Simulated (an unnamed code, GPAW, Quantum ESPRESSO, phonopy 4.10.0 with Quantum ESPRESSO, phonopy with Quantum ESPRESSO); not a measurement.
## Ca3SiS (Pm-3m): zone-centre modes from displaced atoms: force constants by phonopy, Quantum ESPRESSO LDA (own cell)

phonopy 4.10.0 with Quantum ESPRESSO 7.5; DFT LDA, plane waves, GBRV ultrasoft pseudopotentials.

The structure was built from a prototype and need not be the compound's stable phase.

It takes space group Pm-3m (No. 221, cubic). The conventional cell has a = 5.105 Å, b = 5.105 Å, c = 5.105 Å, α = 90.00°, β = 90.00°, γ = 90.00°. Nearest to Si lie 12 Ca at 3.61 Å. Nearest to S lie 6 Ca at 2.55 Å. Nearest to Ca lie 2 S at 2.55 Å and 8 Ca at 3.61 Å and 4 Si at 3.61 Å. Farther neighbours and most contacts between anions are not listed.

Worked out from the results:

```
highest optical zone-centre mode (no LO-TO term) : 419.9 cm⁻¹
lowest optical zone-centre mode                  : -78.48 cm⁻¹
```

No LO-TO term; unit eigenvectors of the mass-weighted matrix. The modes at Γ (shares of kinetic energy by element, %) (negative means imaginary):

```
mode  frequency (cm⁻¹)  symmetry  Si %  S %  Ca %
   1             -78.5       T1u    61    2    38
   2             -78.5       T1u    61    2    38
   3             -78.5       T1u    61    2    38
   4               0.0       T1u    16   18    67
   5               0.0       T1u    16   18    67
   6               0.0       T1u    16   18    67
   7              40.2       T2u     0    0   100
   8              40.2       T2u     0    0   100
   9              40.2       T2u     0    0   100
  10             155.3       T1u    24   31    45
  11             155.3       T1u    24   31    45
  12             155.3       T1u    24   31    45
  13             419.9       T1u     0   49    51
  14             419.9       T1u     0   49    51
  15             419.9       T1u     0   49    51
```

Displacements in mode 2 (-78.5 cm⁻¹), the largest set to 1:
```
Si1  0.13 -0.36  1.00
S2   0.02 -0.06  0.17
Ca3 -0.06  0.17  0.09
Ca4 -0.06 -0.03 -0.46
Ca5  0.01  0.17 -0.46
```

Displacements in mode 13 (419.9 cm⁻¹), the largest set to 1:
```
Si1  0.00  0.00  0.01
S2   0.00  0.32 -1.00
Ca3  0.00  0.02  0.91
Ca4  0.00 -0.29 -0.06
Ca5  0.00  0.02 -0.06
```

The lowest optical mode at Γ is imaginary, 78i cm⁻¹.

**Question.** Which input gives these results?

The system, level and task follow from the heading and the kind of results. Meshes, cutoffs and thresholds can't be read from the results; these are the ones that the run used.

File phonons.py:

```python
import numpy as np
import phonopy

ph = phonopy.load('phonopy_disp.yaml', produce_fc=False, is_nac=False)
f = np.load('forces.npy')
ph.forces = f - f.mean(axis=1, keepdims=True)
ph.produce_force_constants()
ph.symmetrize_force_constants()
ph.run_qpoints([[0, 0, 0]])
print('THz', np.round(ph.qpoints.frequencies[0], 3))
ph.set_irreps([0, 0, 0], degeneracy_tolerance=0.05)
ph.show_irreps()
```

On the command line:

```sh
> python phonons.py
```

The run (Quantum ESPRESSO, forces on displaced supercells, LDA, Ca3SiS, 5 atoms, k-mesh 6×6×6, supercell 1×1×1) took 86 s on 4 threads of Arm Neoverse V2, shared host.

[Host names and launcher messages were left out of these logs when they were recorded.]

[Logs are printed without paths, hosts, clocks, repeated set-up lines and the standing remarks that a program may print on its own settings, such as how far it seeks lower states.]

[Hosts, paths, dates, database ids (printed as entryN), source tags and the programs' standing remarks are cut or masked in the printed files.]
